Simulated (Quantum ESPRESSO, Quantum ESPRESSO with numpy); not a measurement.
# Band extrema and thermoelectric coefficients of NaBeBr3 (invented, perovskite type), part 5 of 5

How do electrons and holes move in NaBeBr3 (invented, perovskite type)? Find the band edges, their curvature and the transport coefficients against doping.

Quantum ESPRESSO 7.5; DFT PBE, scalar-relativistic, plane waves, GBRV ultrasoft pseudopotentials.

So far, gap on the ground-state mesh (eV): step 2 (a first look on a coarse mesh) 1.02; step 3 (relaxation) 0.978. The relaxed cell has a = 4.956 Å (conventional setting).

### 7. Effective masses

The curvature is taken from levels at small steps around each extremum, in 13 directions and at two step lengths.

Contents of bands.in:

```
&control
  verbosity = 'high'
   calculation = 'bands'
   prefix = 'x'
   outdir = './tmp'
   pseudo_dir = './pseudo'
/
&system
  nbnd = 28
   ibrav = 0
   nat = 5
   ntyp = 3
   ecutwfc = 45.0
   ecutrho = 270.0
   occupations = 'fixed'
/
&electrons
  diago_full_acc = .true.
  diago_thr_init = 1.0d-9
   conv_thr = 1.0d-12
   mixing_beta = 0.7
   electron_maxstep = 100
/
ATOMIC_SPECIES
 Na     22.9898  Na.upf
 Be      9.0122  Be.upf
 Br     79.9040  Br.upf
CELL_PARAMETERS angstrom
     4.955744342    0.000000000    0.000000000
     0.000000000    4.955744342    0.000000000
     0.000000000    0.000000000    4.955744342
ATOMIC_POSITIONS crystal
 Na     0.000000000   0.000000000   0.000000000
 Be     0.500000000   0.500000000   0.500000000
 Br     0.500000000   0.500000000   0.000000000
 Br     0.500000000   0.000000000   0.500000000
 Br     0.000000000   0.500000000   0.500000000
K_POINTS crystal
 106
   0.000000000  0.000000000  0.000000000 1
   0.006309850  0.000000000  0.000000000 1
   0.000000000  0.006309850  0.000000000 1
   0.000000000  0.000000000  0.006309850 1
   0.004461737  0.004461737  0.000000000 1
   0.004461737 -0.004461737  0.000000000 1
   0.004461737  0.000000000  0.004461737 1
   0.004461737  0.000000000 -0.004461737 1
      [... 98 more points cut here ...]
```

The run is started by

```console
OMP_NUM_THREADS=1 mpirun -n 4 pw.x -nk 4 -in bands.in > bands.out
```

The log of the run:

```text
[banner, memory and clock lines left out]
Program PWSCF v.7.5

     Atomic positions and unit cell read from directory:
     ./tmp/x.save/

     Message from routine setup:
     using ibrav=0 with symmetry is DISCOURAGED, use correct ibrav instead

     G-vector sticks info

     bravais-lattice index     =            0
     lattice parameter (alat)  =       9.3650  a.u.
     unit-cell volume          =     821.3406 (a.u.)^3
     number of atoms/cell      =            5
     number of atomic types    =            3
     number of electrons       =        34.00
     number of Kohn-Sham states=           28
     kinetic-energy cutoff     =      45.0000  Ry
     charge density cutoff     =     270.0000  Ry
     Exchange-correlation=  SLA  PW   PBX  PBC
                           (   1   4   3   4   0   0   0)

     celldm(1)=   9.365000  celldm(2)=   0.000000  celldm(3)=   0.000000
     celldm(4)=   0.000000  celldm(5)=   0.000000  celldm(6)=   0.000000

     crystal axes: (cart. coord. in units of alat)
               a(1) = (   1.000000   0.000000   0.000000 )
               a(2) = (   0.000000   1.000000   0.000000 )
               a(3) = (   0.000000   0.000000   1.000000 )

     reciprocal axes: (cart. coord. in units 2 pi/alat)
               b(1) = (  1.000000  0.000000  0.000000 )
               b(2) = (  0.000000  1.000000  0.000000 )
               b(3) = (  0.000000  0.000000  1.000000 )

     PseudoPot. # 1 for Na read from file:
     ./pseudo/Na.upf
     Pseudo is Ultrasoft, Zval =  9.0
     Using radial grid of  819 points,  5 beta functions with:
                l(1) =   0
                l(2) =   0
                l(3) =   1
                l(4) =   1
                l(5) =   2
     Q(r) pseudized with  8 coefficients,  rinner =    1.250   1.250   1.250
                                                       1.250   1.250

     PseudoPot. # 2 for Be read from file:
     ./pseudo/Be.upf
     Pseudo is Ultrasoft, Zval =  4.0
     Using radial grid of  769 points,  6 beta functions with:
                l(1) =   0
                l(2) =   0
                l(3) =   0
                l(4) =   1
                l(5) =   1
                l(6) =   2
     Q(r) pseudized with 10 coefficients,  rinner =    1.000   1.000   1.000
                                                       1.000   1.000

     PseudoPot. # 3 for Br read from file:
     ./pseudo/Br.upf
     Pseudo is Ultrasoft + core correction, Zval =  7.0
     Using radial grid of  879 points,  6 beta functions with:
                l(1) =   0
                l(2) =   0
                l(3) =   1
                l(4) =   1
                l(5) =   2
                l(6) =   2
     Q(r) pseudized with  8 coefficients,  rinner =    1.100   1.100   1.100
                                                       1.100   1.100

     atomic species   valence    mass     pseudopotential
     Na                9.00    22.98980     Na( 1.00)
     Be                4.00     9.01220     Be( 1.00)
     Br                7.00    79.90400     Br( 1.00)

     48 Sym. Ops., with inversion, found

   Cartesian axes

     site n.     atom                  positions (alat units)
         1        Na     tau(   1) = (   0.0000000   0.0000000   0.0000000  )
         2        Be     tau(   2) = (   0.5000000   0.5000000   0.5000000  )
         3        Br     tau(   3) = (   0.5000000   0.5000000   0.0000000  )
         4        Br     tau(   4) = (   0.5000000   0.0000000   0.5000000  )
         5        Br     tau(   5) = (   0.0000000   0.5000000   0.5000000  )

   Crystallographic axes

     site n.     atom                  positions (cryst. coord.)
         1        Na     tau(   1) = (  0.0000000  0.0000000  0.0000000  )
         2        Be     tau(   2) = (  0.5000000  0.5000000  0.5000000  )
         3        Br     tau(   3) = (  0.5000000  0.5000000  0.0000000  )
         4        Br     tau(   4) = (  0.5000000  0.0000000  0.5000000  )
         5        Br     tau(   5) = (  0.0000000  0.5000000  0.5000000  )

     number of k points=   106
                       cart. coord. in units 2pi/alat
        k(    1) = (   0.0000000   0.0000000   0.0000000), wk =   0.0188679
        k(    2) = (   0.0063098   0.0000000   0.0000000), wk =   0.0188679
        k(    3) = (   0.0000000   0.0063098   0.0000000), wk =   0.0188679
        k(    4) = (   0.0000000   0.0000000   0.0063098), wk =   0.0188679
        k(    5) = (   0.0044617   0.0044617   0.0000000), wk =   0.0188679
        k(    6) = (   0.0044617  -0.0044617   0.0000000), wk =   0.0188679
        [...]

                       cryst. coord.
        k(    1) = (   0.0000000   0.0000000   0.0000000), wk =   0.0188679
        k(    2) = (   0.0063098   0.0000000   0.0000000), wk =   0.0188679
        k(    3) = (   0.0000000   0.0063098   0.0000000), wk =   0.0188679
        k(    4) = (   0.0000000   0.0000000   0.0063098), wk =   0.0188679
        k(    5) = (   0.0044617   0.0044617   0.0000000), wk =   0.0188679
        k(    6) = (   0.0044617  -0.0044617   0.0000000), wk =   0.0188679
        [...]

     Dense  grid:    61445 G-vectors     FFT dimensions: (  50,  50,  50)

     Smooth grid:    33371 G-vectors     FFT dimensions: (  40,  40,  40)

     Dynamical RAM for                 wfc:       1.79 MB

     Dynamical RAM for     wfc (w. buffer):       1.79 MB

     Dynamical RAM for           str. fact:       2.81 MB

     Dynamical RAM for           local pot:       0.00 MB

     Dynamical RAM for          nlocal pot:       5.17 MB

     Dynamical RAM for                qrad:       3.96 MB

     Dynamical RAM for          rho,v,vnew:       5.67 MB

     Dynamical RAM for           G-vectors:       3.77 MB

     Dynamical RAM for          h,s,v(r/c):       0.14 MB

     Dynamical RAM for          <psi|beta>:       0.03 MB

     Dynamical RAM for                 psi:       3.58 MB

     Dynamical RAM for                hpsi:       3.58 MB

     Dynamical RAM for                spsi:       3.58 MB

     Dynamical RAM for      wfcinit/wfcrot:       3.60 MB

     Dynamical RAM for           addusdens:      45.00 MB

     The potential is recalculated from file :
     ./tmp/x.save/charge-density

     Starting wfcs are   22 randomized atomic wfcs +    6 random wfcs

     Band Structure Calculation
     Davidson diagonalization with overlap

     Computing kpt #:     1  of    27 on this pool

     Computing kpt #:     2  of    27 on this pool

     Computing kpt #:     3  of    27 on this pool

     Computing kpt #:     4  of    27 on this pool

     Computing kpt #:     5  of    27 on this pool

     Computing kpt #:     6  of    27 on this pool

     Computing kpt #:     7  of    27 on this pool

     Computing kpt #:     8  of    27 on this pool

     Computing kpt #:     9  of    27 on this pool

     Computing kpt #:    10  of    27 on this pool

     Computing kpt #:    11  of    27 on this pool

     Computing kpt #:    12  of    27 on this pool

     Computing kpt #:    13  of    27 on this pool

     Computing kpt #:    14  of    27 on this pool

     Computing kpt #:    15  of    27 on this pool

     Computing kpt #:    16  of    27 on this pool

[...]
Computing kpt #:    20  of    27 on this pool

     Computing kpt #:    21  of    27 on this pool

     Computing kpt #:    22  of    27 on this pool

     Computing kpt #:    23  of    27 on this pool

     Computing kpt #:    24  of    27 on this pool

     Computing kpt #:    25  of    27 on this pool

     Computing kpt #:    26  of    27 on this pool

     Computing kpt #:    27  of    27 on this pool

     ethr =  1.00E-09,  avg # of iterations = 52.3

     End of band structure calculation

          k = 0.0000 0.0000 0.0000 (  4139 PWs)   bands (ev):

   -98.5711 -48.2308 -20.1342 -20.1342 -20.1342 -11.4809 -10.1706 -10.1706
    -1.1144  -1.1144  -1.1144   2.1474   2.1474   2.1474   2.5048   2.5048
     2.5048   4.2367   6.5464  10.1168  10.1168  10.3945  10.3945  10.3945
    13.0282  13.0282  13.0282  13.8300

          k = 0.0063 0.0000 0.0000 (  4148 PWs)   bands (ev):

   -98.5711 -48.2308 -20.1342 -20.1342 -20.1342 -11.4808 -10.1707 -10.1706
    -1.1143  -1.1143  -1.1142   2.1473   2.1473   2.1473   2.5039   2.5047
     2.5047   4.2375   6.5471  10.1169  10.1175  10.3947  10.3950  10.3950
    13.0262  13.0284  13.0284  13.8289

          k = 0.0000 0.0063 0.0000 (  4148 PWs)   bands (ev):

   -98.5711 -48.2308 -20.1342 -20.1342 -20.1342 -11.4808 -10.1707 -10.1706
    -1.1143  -1.1143  -1.1142   2.1473   2.1473   2.1473   2.5039   2.5047
     2.5047   4.2375   6.5471  10.1169  10.1175  10.3947  10.3950  10.3950
    13.0262  13.0284  13.0284  13.8293

          k = 0.0000 0.0000 0.0063 (  4148 PWs)   bands (ev):

   -98.5711 -48.2308 -20.1342 -20.1342 -20.1342 -11.4808 -10.1707 -10.1706
    -1.1143  -1.1143  -1.1142   2.1473   2.1473   2.1473   2.5039   2.5047
     2.5047   4.2375   6.5471  10.1169  10.1175  10.3947  10.3950  10.3950
    13.0262  13.0284  13.0284  13.8289

     [... levels at further points cut ...]
          k =-0.4636-0.5364-0.5364 (  4236 PWs)   bands (ev):

   -98.5711 -48.2308 -20.1347 -20.1347 -20.1347 -10.6301 -10.6114 -10.6114
    -3.0978   0.0003   0.0103   0.0103   2.2093   2.2093   3.2244   3.2244
     3.2415   6.9693   7.1355   7.2580   7.2580  11.6275  12.2457  12.4458
    12.4458  13.0765  13.0765  13.3187

     XML data file, pseudopotentials, collected wavefunctions
```

Wall time 25 s (4 MPI ranks of Intel Xeon 6975P-C (Granite Rapids), shared host); peak memory 0.11 GiB; 97 s of CPU time.

Numbers from this step:

| Quantity | Value |
| --- | --- |
| gap | 0.9775 eV |
| least direct gap at the extrema | 1.732 eV |

Principal masses from central differences at 0.008 and 0.03 1/Å; none where several bands meet, where no mass tensor could be fitted or where the gap at the point is too small for a parabola; 0.04 and 0.08 1/Å away from Γ, extrapolated to zero step, since the plane-wave count jumps with k. Band extrema:

```tsv
band	point	k1	k2	k3	valleys in the zone	degeneracy	E - E_VBM (eV)	direct gap there (eV)	m1 (m_e)	m2 (m_e)	m3 (m_e)	DOS mass of one valley (m_e)	conductivity mass (m_e)	non-parabolicity (1/eV)
conduction	Γ	0	0	0	1	1	0.9775	1.732	0.291	0.291	0.291	0.291	0.291	-
valence	R	0.5	0.5	0.5	1	3	0	3.666	-	-	-	-	-	-
```

Cartesian directions of the cell. Directional masses, by row:

```tsv
band	point	branch from the edge	offset from the edge (eV)	m along 100 (m_e)	m along 010 (m_e)	m along 001 (m_e)	m along 110 (m_e)	m along 101 (m_e)	m along 011 (m_e)	m along 111 (m_e)
conduction	Γ	1	0	0.291	0.291	0.291	0.291	0.291	0.291	0.291
valence	R	1	0	29	29	29	1.79	1.79	1.79	1.37
valence	R	2	0	0.536	0.536	0.536	0.744	0.744	0.744	0.659
valence	R	3	0	0.536	0.536	0.536	0.536	0.536	0.536	0.659
```

Band alignment, in eV, zero at the valence-band maximum:

```tsv
	energy (eV)
conduction Γ	0.98
valence R	0.00
valence R	0.00
valence R	0.00
```

The refined gap is 0.978 eV, within a few meV of the value on the ground-state mesh. The valence top is threefold here, which spin–orbit coupling would split.

### 8. Boltzmann transport at constant relaxation time

Boltzmann transport with one relaxation time: doping only moves the chemical potential, and τ drops out of the Seebeck and Hall coefficients.

This step: DFT PBE, scalar-relativistic, plane waves, GBRV ultrasoft pseudopotentials (Quantum ESPRESSO with numpy post-processing).

This step gave:

```yaml
hole_density_of_states_mass_at_300_k: 5.11 m_e, all valleys
electron_density_of_states_mass_at_300_k: 0.294 m_e, all valleys; rough where light
gap_used: 0.9775 eV
```

Rigid bands, constant relaxation time; rows that the mesh does not resolve are left out; x, y and z agree. Transport, by row, the first 40 of 47 rows:

```tsv
T (K)	doping (cm^-3, + holes)	mu - E_VBM (eV)	S x (uV/K)	sigma/tau x (1/(Ω m s))	kappa_e/tau x (W/(m K s))	S² sigma/tau x (W/(m K² s))	R_H, B along z (cm³/C)	Lorenz number (1e-8 V²/K²)	conductivity mass (m_e)	minority/majority carriers	mean S with tau ~ 1/DOS (uV/K)
300	-1.00e21	1.838	-14.6	5.65e19	4.09e14	1.21e10	-0.00593	2.42	0.499	3.80e-32	-7.9
300	-3.00e20	1.421	-25.9	1.92e19	1.39e14	1.28e10	-0.0205	2.42	0.441	1.30e-24	-12
300	-1.00e20	1.213	-45.3	7.44e18	5.25e13	1.53e10	-0.0624	2.35	0.378	1.20e-20	-19.1
300	-3.00e19	1.086	-89.6	2.51e18	1.65e13	2.02e10	-0.209	2.19	0.337	5.40e-18	-59.8
300	-1.00e19	1.022	-153.9	8.85e17	5.34e12	2.10e10	-0.627	2.01	0.318	2.00e-16	-113.6
300	-3.00e18	0.9765	-244.5	2.72e17	1.55e12	1.63e10	-2.09	1.89	0.31	3.80e-15	-197.2
300	-1.00e18	0.9438	-335.1	9.15e16	5.10e11	1.03e10	-6.26	1.86	0.308	4.00e-14	-285.1
300	-1.00e17	0.8823	-531.5	9.19e15	5.06e10	2.60e9	-62.6	1.84	0.307	4.40e-12	-480.3
300	1.00e17	0.2061	882.7	2.48e15	1.12e10	1.93e9	51.4	1.51	1.14	4.40e-12	858.7
300	1.00e18	0.1465	684.3	2.48e16	1.12e11	1.16e10	5.14	1.51	1.14	4.40e-14	660.3
300	3.00e18	0.1181	589.6	7.44e16	3.37e11	2.59e10	1.71	1.51	1.14	4.90e-15	565.7
300	1.00e19	0.0867	486	2.48e17	1.12e12	5.85e10	0.514	1.51	1.14	4.30e-16	462.2
300	3.00e19	0.0576	391.4	7.43e17	3.39e12	1.14e11	0.171	1.52	1.14	4.70e-17	368.3
300	1.00e20	0.0241	288.3	2.47e18	1.15e13	2.05e11	0.0511	1.55	1.14	3.90e-18	266.8
300	3.00e20	-0.0112	195.7	7.32e18	3.58e13	2.80e11	0.0169	1.63	1.15	3.30e-19	177.9
300	1.00e21	-0.0677	102.3	2.31e19	1.32e14	2.41e11	0.00503	1.9	1.22	1.10e-20	90.6
600	-1.00e21	1.835	-27	5.61e19	8.06e14	4.09e10	-0.00595	2.39	0.502	2.80e-16	-13.6
600	-3.00e20	1.414	-51.3	1.91e19	2.72e14	5.01e10	-0.0206	2.38	0.443	3.20e-12	-24.1
600	-1.00e20	1.201	-88.3	7.27e18	9.67e13	5.67e10	-0.0626	2.22	0.387	5.90e-10	-45.3
600	-3.00e19	1.064	-156.7	2.40e18	2.90e13	5.88e10	-0.21	2.02	0.353	2.80e-8	-109.3
600	-1.00e19	0.9815	-237.7	8.29e17	9.54e12	4.68e10	-0.63	1.92	0.34	4.10e-7	-187
600	-3.00e18	0.9096	-336	2.52e17	2.84e12	2.85e10	-2.1	1.87	0.335	5.50e-6	-283.3
600	-1.00e18	0.85	-429.1	8.45e16	9.45e11	1.56e10	-6.3	1.86	0.333	5.20e-5	-375.7
600	-1.00e17	0.73	-623.4	8.53e15	1.25e11	3.31e9	-62.4	2.44	0.332	0.0053	-572.5
600	1.00e17	0.459	910.8	2.35e15	1.31e11	1.95e9	43.2	9.27	1.21	0.0053	-30.3
600	1.00e18	0.3402	751.5	2.29e16	2.18e11	1.29e10	4.97	1.58	1.23	5.40e-5	715.2
600	3.00e18	0.2834	657.2	6.87e16	6.23e11	2.97e10	1.66	1.51	1.23	6.00e-6	637.4
600	1.00e19	0.2209	553.6	2.29e17	2.07e12	7.02e10	0.497	1.5	1.23	5.30e-7	535.6
600	3.00e19	0.1635	459	6.86e17	6.21e12	1.45e11	0.166	1.51	1.23	5.90e-8	441.3
600	1.00e20	0.0992	355.6	2.28e18	2.08e13	2.88e11	0.0496	1.52	1.24	5.10e-9	338.3
600	3.00e20	0.0366	261.9	6.78e18	6.37e13	4.65e11	0.0165	1.57	1.25	5.00e-10	245.4
600	1.00e21	-0.047	162.6	2.19e19	2.25e14	5.78e11	0.00484	1.71	1.29	3.00e-11	148
900	-3.00e20	1.403	-75.9	1.89e19	3.92e14	1.09e11	-0.0205	2.3	0.447	5.60e-8	-38
900	-1.00e20	1.181	-126.3	7.07e18	1.36e14	1.13e11	-0.0627	2.13	0.399	2.90e-6	-74
900	-3.00e19	1.026	-206.4	2.28e18	4.07e13	9.71e10	-0.21	1.98	0.371	7.20e-5	-150
900	-1.00e19	0.9214	-292.4	7.81e17	1.38e13	6.68e10	-0.631	1.97	0.361	8.30e-4	-234.9
900	-3.00e18	0.8215	-388.6	2.40e17	5.37e12	3.62e10	-2.07	2.49	0.357	0.01	-334
900	-1.00e18	0.7399	-448.5	8.78e16	5.11e12	1.77e10	-5.55	6.47	-	0.08	-420.6
900	-1.00e17	0.654	-329.6	3.43e16	9.93e12	3.73e9	-11.7	32.1	-	0.72	-508.8
900	1.00e17	0.6289	-196	2.86e16	1.17e13	1.10e9	-11.7	45.5	-	0.72	-530.5
```

Mean of the diagonal. The Seebeck coefficient by p-type doping:

```tsv
p-type doping (cm^-3)	300 K (μV/K)	600 K (μV/K)	900 K (μV/K)
1.0e17	883	911	-196
1.0e18	684	752	448
3.0e18	590	657	643
1.0e19	486	554	589
3.0e19	391	459	499
1.0e20	288	356	396
3.0e20	196	262	302
1.0e21	102	163	201
```

The density of states has structure finer than the step of the table below, so its rows give means over 0.1 eV, whole bins alone (the curve runs from -1.5 to 2.46 eV). Peaks (eV: height): -1.48: 5.37, -1.00: 8.81, -0.90: 8.19, -0.76: 8.07, -0.48: 4.53, -0.42: 4.31, -0.38: 3.83.

Density of states against energy, zero at the valence-band maximum; means over each step:

```tsv
energy (eV)	density of states (states/eV/cell)
-1.4	4.61
-1.3	3.94
-1.2	4.11
-1.1	6.47
-1.0	7.58
-0.9	6.98
-0.8	7.18
-0.7	6.22
-0.6	4.87
-0.5	3.68
-0.4	3.28
-0.3	2.82
-0.2	2.49
-0.1	2.27
0.0	0.751
0.1	0
0.2	0
0.3	0
0.4	0
0.5	0
0.6	0
0.7	0
0.8	0
0.9	0
1.0	0.0184
1.1	0.0522
1.2	0.0810
1.3	0.111
1.4	0.145
1.5	0.171
1.6	0.199
1.7	0.220
1.8	0.246
1.9	0.269
2.0	0.302
2.1	0.333
2.2	0.366
2.3	0.402
2.4	0.442
```

The hot, lightly doped rows show conduction by both carriers. Its onset is set by the gap, which a semilocal level does not get right.

Settings: bands on 10×10×10 points, 416 star functions (5 a point), sums on 70×70×70; no shift of the gap.

The thermal density-of-states mass of electrons, 0.29 mₑ, agrees with 0.29 mₑ from the curvature and the valley count.

### 9. What came out

```json
{
 "gap": "0.978 eV, indirect",
 "valence-band maximum": "R",
 "conduction-band minimum": "Γ",
 "electron masses (mₑ)": "0.291, 0.291, 0.291",
 "hole masses along [100], from the top branch down (mₑ)": "29, 0.536, 0.536",
 "hole masses along [111], from the top branch down (mₑ)": "1.37, 0.659, 0.659",
 "Seebeck coefficient at 300 K, n-type 1e19 cm⁻³ (x, y, z)": "-154, -154, -154 µV/K",
 "Seebeck coefficient at 300 K, p-type 1e19 cm⁻³ (x, y, z)": "486, 486, 486 µV/K"
}
```

**Reading.** NaBeBr3 (invented, perovskite type) has an indirect gap of 0.98 eV at this level, from R to Γ, with conductivity masses of 0.29 mₑ (from the curvature) for electrons and 1.1 mₑ (thermal average) for holes. The conduction valley is nearly isotropic. The valence top is 3-fold degenerate, so holes have several branches whose masses depend on direction. Spin–orbit coupling, left out here, would split a branch off, which lowers the hole density of states and the p-type Seebeck coefficient. At 1e20 cm⁻³ and 300 K the power factor over τ is larger for holes, by a factor of 13; equal relaxation times are assumed, which favours heavy bands. At low doping and high temperature, carriers excited across this gap cut the Seebeck coefficient and raise the Lorenz number. Between 1e17 and 1e18 cm⁻³ the Seebeck coefficient of holes falls by 198 µV/K, the (k/e) ln 10 = 198 µV/K a decade of a non-degenerate gas. At 300 K and 1e18 cm⁻³ the holes give a Lorenz number of 1.51e-8 V²/K², against 1.86e-8 for one parabolic band: bands that are flat along one direction or narrow against kT pull it down (1.49e-8 in two dimensions). Semilocal functionals usually give gaps that are too small, and light masses that are too light along with them. Spin–orbit coupling is left out, which can shift and split bands of the heavier elements. The structure was built on a prototype and is not known to exist; its stability against other structures was not tested. A zone-centre mode is imaginary: this structure is unstable and would distort.

[Launcher and loader lines and one remark on files are left out of these logs.]

[Logs are printed without paths, hosts, clocks, repeated set-up lines and the standing remarks that a program may print on its own settings, such as how far it seeks lower states.]

[Hosts, paths, dates, database ids (printed as entryN), source tags and the programs' standing remarks are cut or masked in the printed files.]
